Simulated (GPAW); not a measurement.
Entries from a set of simulations; values are calculated unless marked as measured.

```xyz
7
Lattice="2.341 -1.655 0.000 2.341 1.655 0.000 0.000 0.000 30.043" Properties=species:S:1:pos:R:3 subject="STM contrast on a 7-layer slab of Ta(110)" method="GPAW, PAW setups; slab in vacuum (and 1 further level or step)" program="GPAW 26.7.0" settings_of_one_run="mode pw, cutoff 400 eV, PBE, k mesh (12, 12), fermi-dirac smearing, smearing width 0.1 eV, nbands 160, dipole on, probe 5.8 Å, height 4 Å, STM (-0.5, 0.5) V" cost="3 runs, 1.7 h in all on 1 thread of Arm Neoverse V2, shared host (the runs of this entry)" notes="The images are of Tersoff-Hamann type: an s-wave tip, no tip-sample forces, heights closer than in a microscope. The in-plane lattice was kept as typed, which isn’t the functional’s own and leaves some strain; spin-orbit coupling and temperature are left out." work_function_upper_and_lower_face="4.736 and 4.786 eV" dipole_along_the_normal="0.00201 e Å" corrugation_at_minus_0p5_v="0.0250 Å" corrugation_at_0p5_v="0.0524 Å"
Ta    0.000    0.000    8.000
Ta    2.341    0.000   10.341
Ta    0.000    0.000   12.681
Ta    2.341    0.000   15.034
Ta    0.000    0.000   17.389
Ta    2.341    0.000   19.740
Ta    0.000    0.000   21.995
```

[Logs are printed without paths, hosts, clocks, repeated set-up lines and the standing remarks that a program may print on its own settings, such as how far it seeks lower states.]

[Hosts, paths, dates, database ids (printed as entryN), source tags and the programs' standing remarks are cut or masked in the printed files.]
